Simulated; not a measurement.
**Scatterers in a Ir chain started as a strip of triangles**

Aim: how strongly do single defects scatter electrons in this chain?

Calculated with an electronic-structure code; DFT PBE, plane waves, PAW; relaxation of a chain's period, in the first sound run; inputs show where later runs differ.

## Step 1: The structure

The cell holds 2 atoms: 2 Ir. Its edges and angles: a = 9.000 Å, b = 7.500 Å, c = 2.759 Å, α = 90.0°, β = 90.0°, γ = 90.0°. Vacuum lies along a and b. The structure's axis is c.

## Step 2: Relaxing the period

Band widths follow the bond lengths, so the chain is relaxed first. The atoms and the third cell vector are free; the box across stays fixed as vacuum. Moments are seeded so that a magnetic state can form if it lies lower. A Fermi-Dirac smearing is set since the result may be a metal. The pressure printed is a third of the stress's trace over the whole box, vacuum included; only the stress along the axis is relaxed.

File input.yaml:

```yaml
crystal:
  lattice:
    - [9.0, 0.0, 0.0]
    - [0.0, 7.5, 0.0]
    - [0.0, 0.0, 2.75937]
  atoms:
    - { symbol: Ir, position: [0.369026667, 0.5, 0.0], spin: 1.0 }
    - { symbol: Ir, position: [0.630973333, 0.5, 0.5], spin: 1.0 }
magnetization:
  spin_polarized: true
kpoints:
  mp_grid: { grid: [1, 1, 29] }
scf:
  occupations: { method: fermi_dirac, width: 0.05 }
hamiltonian:
  xc: pbe
relax:
  cell: { fix: [a, b, alpha, beta, gamma] }
  max_steps: 60
```

On the command line:

```console
$ dft run input.yaml --threads 4 --pin off --max-ram 8192MiB --backend cpu --events-out ev --progress --plain --runs-dir out
```

Numbers of over 12 decimals in the logs are rounded to 6 here.

Output:

```text
Engine: dft, x86_64-unknown-linux-gnu
Pseudopotentials: kind: paw
Pseudopotential: Ir, paw, valence charge 17, recommended cutoff 420 eV (normal), Ir.paw
Functional definition: PBE
  parameter kappa = 0.804
  parameter beta = 0.066725
  exchange = pbe_x(kappa = kappa, mu = beta*pi^2/3)
  correlation = pbe_c(beta = beta)
Crystal: 2 atoms, lattice volume = 186.257 Å³
Basis set: ecut = 420 eV, 3687 PW (Γ), exchange–correlation on 128×108×40 points (8 copies of the dense FFT grid, shifted against one another)
Bands: 22, of which v1, the nominal top of the filled ones, is band 17 counted from 1 (16 counted from 0)
Symmetry: 8 space group operations
Space group: Pmma (ITA 51), of the structure as read, at distance tolerance 5.7e-5 Å
Magnetic group: BNS 51.289 (UNI 387), of the structure as read, at distance tolerance 5.7e-5 Å
k-points: 15 of 29
Non-local potential: Ir, projectors of the file, l = 0: 3, l = 1: 2, l = 2: 2, l = 3: 1
PAW form: soft (Blöchl's): semilocal exchange-correlation on the pseudo side does not see the compensation charge
PAW one-centre angular grid: Ir, 590 points (default); XC on 64 Gauss nodes
Initial density: superposition of atomic densities (neutral atoms: chi_scale 0, normalization atom)
Starting moments: Σ|m| = 2 μB on 2 of 2 sites
Initial wavefunctions: pseudopotential atomic-orbital guess
Functional: x = pbe(κ = 0.804, μ = 0.219515), c = pbe(β = 0.066725)
SCF iter   1: F=—  HF=-23863.303734 eV  |F-HF|=—  |Δ(HF+E_count)|=         —  Δρ=1.26e-2 (↑1.26e-2 ↓1.21e-2)  dr2=1.94e0  dr2_m=5.97e-2  M=2.170 μB ∫|m|=2.173 μB  β_m=0.30  ethr=3.10e-3  ⟨swp⟩=6.0  Hψ=2944  notcnv=0
Mixer restart at iter 1: flushing history
preconditioner: auto → LDOS  [metal: Δε(μ)=0.014 eV  Ē_g=4.392 eV  σ=0.050 eV  W_gap=0.07  n_scr=20 (ndim 8)  ℏωp=11.5 eV  f_vac=0.616  D(μ)=8.11/eV (n_scr^D=72)]
spin=Collinear: LDOS preconditioning applied to the charge; magnetization (m = ρ↑ − ρ↓) channel mixes plain (no charge-response kernel on spin).
SCF iter   2: F=—  HF=-23863.356555 eV  |F-HF|=—  |Δ(HF+E_count)|=   5.28e-2  Δρ=8.31e-3 (↑8.31e-3 ↓7.05e-3)  dr2=4.46e-1  dr2_m=4.25e-2  M=2.311 μB ∫|m|=2.313 μB  β_m=0.43  ethr=3.10e-3  ⟨swp⟩=2.7  Hψ=1258  notcnv=0
SCF iter   3: F=—  HF=-23863.595633 eV  |F-HF|=—  |Δ(HF+E_count)|=   2.39e-1  Δρ=4.00e-3 (↑4.00e-3 ↓3.75e-3)  dr2=3.67e-2  dr2_m=1.76e-2  M=2.522 μB ∫|m|=2.532 μB  β_m=0.66  ethr=1.31e-3  ⟨swp⟩=2.2  Hψ=1041  notcnv=0
SCF iter   4: F=—  HF=-23863.741077 eV  |F-HF|=—  |Δ(HF+E_count)|=         —  Δρ=5.91e-3 (↑5.91e-3 ↓5.61e-3)  dr2=1.04e-2  dr2_m=5.15e-2  M=3.119 μB ∫|m|=3.142 μB  β_m=0.66  ethr=1.08e-4  ⟨swp⟩=2.6  Hψ=1156  notcnv=0
Mixer restart at iter 4: flushing history
SCF iter   5: F=—  HF=-23863.742600 eV  |F-HF|=—  |Δ(HF+E_count)|=   1.52e-3  Δρ=2.98e-3 (↑2.98e-3 ↓2.88e-3)  dr2=1.62e-3  dr2_m=1.38e-2  M=3.208 μB ∫|m|=3.240 μB  β_m=0.83  ethr=3.06e-5  ⟨swp⟩=2.2  Hψ=1212  notcnv=0
SCF iter   6: F=—  HF=-23863.746308 eV  |F-HF|=—  |Δ(HF+E_count)|=   3.71e-3  Δρ=7.43e-4 (↑7.43e-4 ↓6.75e-4)  dr2=7.74e-4  dr2_m=6.83e-4  M=3.348 μB ∫|m|=3.392 μB  β_m=0.77  ethr=4.78e-6  ⟨swp⟩=2.4  Hψ=1506  notcnv=0
SCF iter   7: F=—  HF=-23863.746396 eV  |F-HF|=—  |Δ(HF+E_count)|=   8.79e-5  Δρ=2.04e-4 (↑1.46e-4 ↓2.04e-4)  dr2=5.44e-5  dr2_m=4.29e-5  M=3.365 μB ∫|m|=3.412 μB  β_m=0.86  ethr=2.28e-6  ⟨swp⟩=2.9  Hψ=1244  notcnv=0
SCF iter   8: F=—  HF=-23863.746463 eV  |F-HF|=—  |Δ(HF+E_count)|=   6.72e-5  Δρ=5.51e-5 (↑5.51e-5 ↓4.96e-5)  dr2=2.78e-5  dr2_m=1.76e-6  M=3.377 μB ∫|m|=3.425 μB  β_m=0.78  ethr=1.60e-7  ⟨swp⟩=2.0  Hψ=1190  notcnv=0
SCF iter   9: F=—  HF=-23863.746461 eV  |F-HF|=—  |Δ(HF+E_count)|=   1.89e-6  Δρ=2.19e-5 (↑1.33e-5 ↓2.19e-5)  dr2=8.21e-7  dr2_m=3.54e-7  M=3.379 μB ∫|m|=3.428 μB  β_m=0.83  ethr=8.18e-8  ⟨swp⟩=2.0  Hψ=926  notcnv=0
SCF iter  10: F=—  HF=-23863.746462 eV  |F-HF|=—  |Δ(HF+E_count)|=   3.82e-7  Δρ=9.14e-6 (↑6.27e-6 ↓9.14e-6)  dr2=8.16e-8  dr2_m=7.26e-8  M=3.379 μB ∫|m|=3.428 μB  β_m=0.91  ethr=2.41e-9  ⟨swp⟩=2.5  Hψ=1153  notcnv=0
SCF iter  11: F=—  HF=-23863.746462 eV  |F-HF|=—  |Δ(HF+E_count)|=   1.22e-7  Δρ=4.09e-6 (↑1.05e-6 ↓4.09e-6)  dr2=1.66e-8  dr2_m=8.63e-9  M=3.379 μB ∫|m|=3.427 μB  β_m=0.96  ethr=2.40e-10  ⟨swp⟩=2.5  Hψ=1187  notcnv=0
SCF iter  12: F=-23863.746462 eV  HF=-23863.746462 eV  |F-HF|=4.77e-10  |Δ(HF+E_count)|=   1.19e-8  Δρ=1.09e-6 (↑3.27e-7 ↓1.09e-6)  dr2=1.32e-9  dr2_m=6.74e-10  M=3.379 μB ∫|m|=3.427 μB  ethr=4.89e-11  ⟨swp⟩=1.5  Hψ=2249  notcnv=0
SCF 1 converged in 12 iterations: F = -23863.746462 eV  dr2 = 1.32e-9
  greatest PAW one-centre occupation: 1.001 electrons in one spin orbital (limit 2), on the Ir atom at site 1 (counted from 0), in its partial waves of l = 1
relax step   1: F+E_penalty+E_count = -23863.74646169 eV  Δ(F+E_penalty+E_count) = +0.000e0 eV  max|allowed force component| = 2.865e0 eV/Å  Δτ_max = 0.0000 Å  P = -4.966 GPa  Ω = 186.257 Å³  fix = [a, b, alpha, beta, gamma]  reactions: a -5.784, b -0.161 GPa  (12 SCF iters, dr2 threshold 1.00e-7 eV, accepted)
Crystal: 2 atoms, lattice volume = 180.841 Å³
Basis set: ecut = 420 eV, 3583 PW (Γ), exchange–correlation on 128×108×40 points (8 copies of the dense FFT grid, shifted against one another)
Initial density: handed on by an earlier stage of this run
Starting moments: Σ|m| = 2 μB on 2 of 2 sites; this step starts from the density that it was given
Initial wavefunctions: those handed on with the density
iter 1 solved again at ethr=1.51e-3 eV; its pass at ethr=3.10e-3 eV (dr2=5.13e-1 eV) is discarded
SCF iter   1: F=—  HF=-23864.540440 eV  |F-HF|=—  |Δ(HF+E_count)|=         —  Δρ=1.36e-2 (↑1.36e-2 ↓1.27e-2)  dr2=5.22e-1  dr2_m=2.12e-1  M=2.388 μB ∫|m|=2.457 μB  β_m=0.30  ethr=1.51e-3  ⟨swp⟩=1.0  Hψ=3897  notcnv=0
preconditioner: auto → LDOS  [metal: Δε(μ)=0.017 eV  Ē_g=5.363 eV  σ=0.050 eV  W_gap=0.08  n_scr=20 (ndim 8)  ℏωp=11.7 eV  f_vac=0.657  D(μ)=5.45/eV (n_scr^D=30)]
spin=Collinear: LDOS preconditioning applied to the charge; magnetization (m = ρ↑ − ρ↓) channel mixes plain (no charge-response kernel on spin).
SCF iter   2: F=—  HF=-23864.434758 eV  |F-HF|=—  |Δ(HF+E_count)|=   1.06e-1  Δρ=8.28e-3 (↑8.28e-3 ↓7.49e-3)  dr2=7.23e-2  dr2_m=8.51e-2  M=2.482 μB ∫|m|=2.542 μB  β_m=0.43  ethr=1.51e-3  ⟨swp⟩=2.3  Hψ=1085  notcnv=0
SCF iter   3: F=—  HF=-23864.426215 eV  |F-HF|=—  |Δ(HF+E_count)|=   8.54e-3  Δρ=3.05e-3 (↑3.05e-3 ↓2.68e-3)  dr2=3.81e-3  dr2_m=1.19e-2  M=2.523 μB ∫|m|=2.573 μB  β_m=0.59  ethr=2.13e-4  ⟨swp⟩=2.6  Hψ=1173  notcnv=0
[...]
relax step   5: F+E_penalty+E_count = -23864.70233883 eV  Δ(F+E_penalty+E_count) = +1.962e-3 eV  max|allowed force component| = 2.325e-1 eV/Å  Δτ_max = 0.0207 Å  P = +0.644 GPa  Ω = 162.813 Å³  energy of the carried Pulay correction = +1.646e-3 eV  fix = [a, b, alpha, beta, gamma]  (8 SCF iters, dr2 threshold 2.00e-7 eV, rejected (line search))
[...]
relax step   6: F+E_penalty+E_count = -23864.71018406 eV  Δ(F+E_penalty+E_count) = -5.884e-3 eV  max|allowed force component| = 4.108e-2 eV/Å  Δτ_max = 0.0204 Å  P = -0.164 GPa  Ω = 164.824 Å³  energy of the carried Pulay correction = +1.497e-3 eV  fix = [a, b, alpha, beta, gamma]  reactions: a -0.094, b -0.161 GPa  (12 SCF iters, accepted)
[...]
relax step   7: F+E_penalty+E_count = -23864.71041222 eV  Δ(F+E_penalty+E_count) = -2.282e-4 eV  max|allowed force component| = 1.091e-2 eV/Å  Δτ_max = 0.0007 Å  P = -0.039 GPa  Ω = 164.547 Å³  energy of the carried Pulay correction = +1.517e-3 eV  fix = [a, b, alpha, beta, gamma]  reactions: a +0.020, b -0.161 GPa  (7 SCF iters, dr2 threshold 1.41e-7 eV, accepted)
[...]
relax step   8: F+E_penalty+E_count = -23864.71041786 eV  Δ(F+E_penalty+E_count) = -5.641e-6 eV  max|allowed force component| = 2.962e-4 eV/Å  Δτ_max = 0.0005 Å  P = -0.054 GPa  Ω = 164.546 Å³  energy of the carried Pulay correction = +1.517e-3 eV  fix = [a, b, alpha, beta, gamma]  reactions: a -0.003, b -0.161 GPa  (5 SCF iters, dr2 threshold 7.44e-9 eV, accepted)
Basis set: ecut = 420 eV, 3191 PW (Γ), exchange–correlation on 128×108×36 points (8 copies of the dense FFT grid, shifted against one another)
Initial wavefunctions: pseudopotential atomic-orbital guess (no wavefunctions were taken with the density)
iter 1 solved again at ethr=8.67e-7 eV; its pass at ethr=3.10e-3 eV (dr2=2.95e-4 eV) is discarded
SCF iter   1: F=—  HF=-23864.707265 eV  |F-HF|=—  |Δ(HF+E_count)|=         —  Δρ=1.38e-4 (↑1.38e-4 ↓1.31e-4)  dr2=2.31e-5  dr2_m=8.01e-8  M=1.290 μB ∫|m|=1.300 μB  β_m=0.65  ethr=8.67e-7  ⟨swp⟩=3.1  Hψ=4766  notcnv=0
preconditioner: auto → LDOS  [metal: Δε(μ)=0.053 eV  Ē_g=5.498 eV  σ=0.050 eV  W_gap=0.26  n_scr=10 (ndim 8)  ℏωp=12.3 eV  f_vac=0.637  D(μ)=5.18/eV (n_scr^D=30)]
spin=Collinear: LDOS preconditioning applied to the charge; magnetization (m = ρ↑ − ρ↓) channel mixes plain (no charge-response kernel on spin).
SCF iter   2: F=—  HF=-23864.707270 eV  |F-HF|=—  |Δ(HF+E_count)|=   5.28e-6  Δρ=4.51e-5 (↑4.51e-5 ↓4.26e-5)  dr2=1.94e-6  dr2_m=2.38e-7  M=1.291 μB ∫|m|=1.301 μB  β_m=0.56  ethr=6.79e-8  ⟨swp⟩=2.6  Hψ=1196  notcnv=0
SCF iter   3: F=—  HF=-23864.707273 eV  |F-HF|=—  |Δ(HF+E_count)|=   2.45e-6  Δρ=1.54e-5 (↑1.54e-5 ↓1.45e-5)  dr2=3.25e-7  dr2_m=1.19e-7  M=1.292 μB ∫|m|=1.301 μB  β_m=0.69  ethr=5.71e-9  ⟨swp⟩=2.2  Hψ=1005  notcnv=0
SCF iter   4: F=—  HF=-23864.707273 eV  |F-HF|=—  |Δ(HF+E_count)|=   3.52e-7  Δρ=6.57e-6 (↑6.39e-6 ↓6.57e-6)  dr2=6.97e-8  dr2_m=4.94e-8  M=1.292 μB ∫|m|=1.301 μB  β_m=0.78  ethr=9.55e-10  ⟨swp⟩=2.0  Hψ=931  notcnv=0
SCF iter   5: F=—  HF=-23864.707273 eV  |F-HF|=—  |Δ(HF+E_count)|=   3.76e-8  Δρ=4.02e-6 (↑2.71e-6 ↓4.02e-6)  dr2=1.94e-8  dr2_m=1.30e-8  M=1.292 μB ∫|m|=1.302 μB  β_m=0.78  ethr=2.05e-10  ⟨swp⟩=2.3  Hψ=1113  notcnv=0
SCF iter   6: F=—  HF=-23864.707273 eV  |F-HF|=—  |Δ(HF+E_count)|=   4.66e-9  Δρ=1.59e-6 (↑1.21e-6 ↓1.59e-6)  dr2=2.34e-9  dr2_m=2.34e-9  M=1.293 μB ∫|m|=1.302 μB  β_m=0.89  ethr=5.71e-11  ⟨swp⟩=2.4  Hψ=1116  notcnv=0
SCF iter   7: F=—  HF=-23864.707273 eV  |F-HF|=—  |Δ(HF+E_count)|=   2.13e-9  Δρ=3.59e-7 (↑3.51e-7 ↓3.59e-7)  dr2=2.85e-10  dr2_m=1.07e-10  M=1.293 μB ∫|m|=1.302 μB  β_m=0.84  ethr=6.89e-12  ⟨swp⟩=2.5  Hψ=1255  notcnv=0
SCF iter   8: F=—  HF=-23864.707273 eV  |F-HF|=—  |Δ(HF+E_count)|=   2.70e-9  Δρ=1.47e-7 (↑7.65e-8 ↓1.47e-7)  dr2=2.33e-11  dr2_m=1.11e-11  M=1.293 μB ∫|m|=1.302 μB  β_m=0.92  ethr=1.00e-12  ⟨swp⟩=2.5  Hψ=1219  notcnv=0
SCF iter   9: F=—  HF=-23864.707273 eV  |F-HF|=—  |Δ(HF+E_count)|=  6.18e-11  Δρ=4.98e-8 (↑4.98e-8 ↓3.82e-8)  dr2=1.36e-12  dr2_m=2.59e-12  M=1.293 μB ∫|m|=1.302 μB  β_m=0.96  ethr=1.00e-12  ⟨swp⟩=1.0  Hψ=661  notcnv=0
SCF iter  10: F=-23864.707273 eV  HF=-23864.707273 eV  |F-HF|=3.64e-12  |Δ(HF+E_count)|=  3.64e-12  Δρ=3.58e-8 (↑1.72e-8 ↓3.58e-8)  dr2=1.65e-12  dr2_m=6.67e-13  M=1.293 μB ∫|m|=1.302 μB  ethr=1.00e-12  ⟨swp⟩=4.6  Hψ=2785  notcnv=0
SCF 9 converged in 10 iterations: F = -23864.707273 eV  dr2 = 1.65e-12
relax step   9: F+E_penalty+E_count = -23864.70727331 eV  Δ(F+E_penalty+E_count) = +3.145e-3 eV  max|allowed force component| = 7.543e-4 eV/Å  Δτ_max = 0.0000 Å  P = -0.049 GPa  Ω = 164.546 Å³  fix = [a, b, alpha, beta, gamma]  reactions: a +0.004, b -0.160 GPa  stress off target by 9.95e-3 GPa on what of the cell is left free  SCF on the basis re-selected at this cell (its energy is not comparable with the rows above)  (10 SCF iters)
basis re-selected at this cell: Δ(F+E_penalty+E_count) = +3.145e-3 eV, ΔP = +0.006 GPa vs the last step (what re-selecting the basis moved, of the pressure what is left beyond the Pulay correction that the steps carried, after the strain that the cell walked since its last selection, with what the two solves' SCF thresholds leave and, on support functions, any second-order correction that the steps lacked; it is no measure of the basis error at this ecutwfc). The dense FFT grid was sized anew with the basis: this SCF ran on 64×54×18 points, the steps before it on 64×54×20, so part of this shift can come from that change (see relax.cell in the input reference). [rest of the remark cut]
SCF converged after 10 iterations
Magnetization: 1.2927 μB (17.6463 up, 16.3537 down)
Absolute magnetization: 1.3021 μB (∫|ρ↑−ρ↓|, with the PAW one-centre terms)
Spin contamination: 0.0069 ħ² per cell (⟨S²⟩ above its minimum at these occupations)
Per-site moments (μB) at R_I (Å): [(0.498580, 1.005561), (0.498580, 1.005561)]
Free energy (F): -23864.707273 eV
Harris-Foulkes:  -23864.707273 eV  (|F-HF|=3.64e-12)
Internal energy: -23864.664542 eV  (E = F + TS)
E sigma→0 (E₀):  -23864.685908 eV
Entropy (-TS):   -0.042731 eV (-21.366 meV/atom)
Fermi energy:    -0.176532 eV
--- Per-component energies (eV) ---
  E_band       = -1000.554937
  E_kinetic    = 1239.708273
  E_local      = -10467.169133  (includes V_loc(G=0)·N_el)
  E_nonlocal   = 151.454710
  E_hartree    = 4566.097375
  E_xc         = -529.062299
  E_vxc        = -590.523984  (∫ρ·V_xc dr)
  E_paw        = -18448.426450  (= ΣΔE_a)
  E_vpaw       = -466.219717  (= ΣTr[D̂ρ^β])
  E_aug_tail   = 0.000126  (compensation charges beyond the density's cutoff)
  E_ewald      = -377.267144
  E_smearing   = -0.042731  (= −TS)
  E_closure    = 0.000000  (closes the sum)
  Σ components = -23864.707273   (vs F -23864.707273, Δ=0.00e0)
--- Forces (eV/Å), atoms counted from 1 ---
  atom   1  Ir    -0.00075427     0.00000000     0.00000000
  atom   2  Ir     0.00075427     0.00000000     0.00000000
  max |Σ_I F_I| component: 1.08e-19 eV/Å
--- Stress (GPa, compression-positive) ---
        0.004260       0.000000       0.000000
        0.000000      -0.159995       0.000000
        0.000000       0.000000       0.009954
  P = ⅓ Tr σ = -0.0486 GPa (-0.486 kbar)
--- Relaxed structure (8 steps of the walk, 7 accepted, 1 SCFs on fresh bases) ---
  F+E_penalty+E_count = -23864.70727331 eV   max|allowed force component| = 7.543e-4 eV/Å   (the final SCF, on the basis selected at the relaxed cell)
  cell:  # Å, volume = 164.5464 Å³
    - [9.0, 0.0, 0.0]
    - [0.0, 7.5, 0.0]
    - [0.0, 0.0, 2.437724]
  atoms:
    - { symbol: Ir, position: [0.375548, 0.5, 0.0] }
    - { symbol: Ir, position: [0.624452, 0.5, 0.5] }
```

It took 7.6 s on 4 threads of AMD EPYC 9R45, shared host; peak memory 0.56 GiB; 28 s of CPU time.

The steps of the relaxation:

```tsv
step	energy less that of the first step (eV)	largest force component (eV/Å)	pressure (GPa)	volume (Å³)
1	0.0000	2.8649	-4.97	186.26
2	-0.6869	1.6273	0.19	180.84
3	-0.9197	0.4644	-1.13	171.66
4	-0.9578	0.2452	0.05	166.00
5	-0.9559	0.2325	0.64	162.81
6	-0.9637	0.0411	-0.16	164.82
7	-0.9640	0.0109	-0.04	164.55
8	-0.9640	0.0003	-0.05	164.55
9*	-0.9608	0.0008	-0.05	164.55
```

Relaxation steps marked * repeat the geometry before them on a plane-wave basis chosen anew for their cell, so energy and pressure can jump there. Relaxation step 5 was tried and not accepted.

The run keeps the 8 symmetry operations that it works with, so distortions that break them were not tested.

```tsv
cell as run	before	after	change
c (Å)	2.759	2.438	-11.7 %
```

The atoms that moved most (Å, along periodic axes as changes of fractional coordinates times the final cell, across vacuum about the mean position):

```tsv
atom	dx	dy	dz	length
Ir1	0.059	0.000	0.000	0.059
Ir2	-0.059	0.000	0.000	0.059
```

The relaxed structure:

```xyz
2
Lattice="9.0000 0.0000 0.0000 0.0000 7.5000 0.0000 0.0000 0.0000 2.4377" Properties=species:S:1:pos:R:3
Ir    3.3799    3.7500    0.0000
Ir    5.6201    3.7500    1.2189
```

This step gave:

```yaml
energy_at_zero_smearing: -23864.6859 eV
total_moment: 1.293 μB
absolute_moment: 1.302 μB
cell_length_along_the_wire: 2.438 Å
```

Site moment by atom:

```tsv
atom	site moment (μB)
Ir1	0.499
Ir2	0.499
```

The cell's length comes to 2.438 Å with an absolute moment of 1.30 μB a cell.

[end of part 1 of 3]

[Logs are printed without paths, hosts, clocks, repeated set-up lines and the standing remarks that a program may print on its own settings, such as how far it seeks lower states.]

[Hosts, paths, dates, database ids (printed as entryN), source tags and the programs' standing remarks are cut or masked in the printed files.]
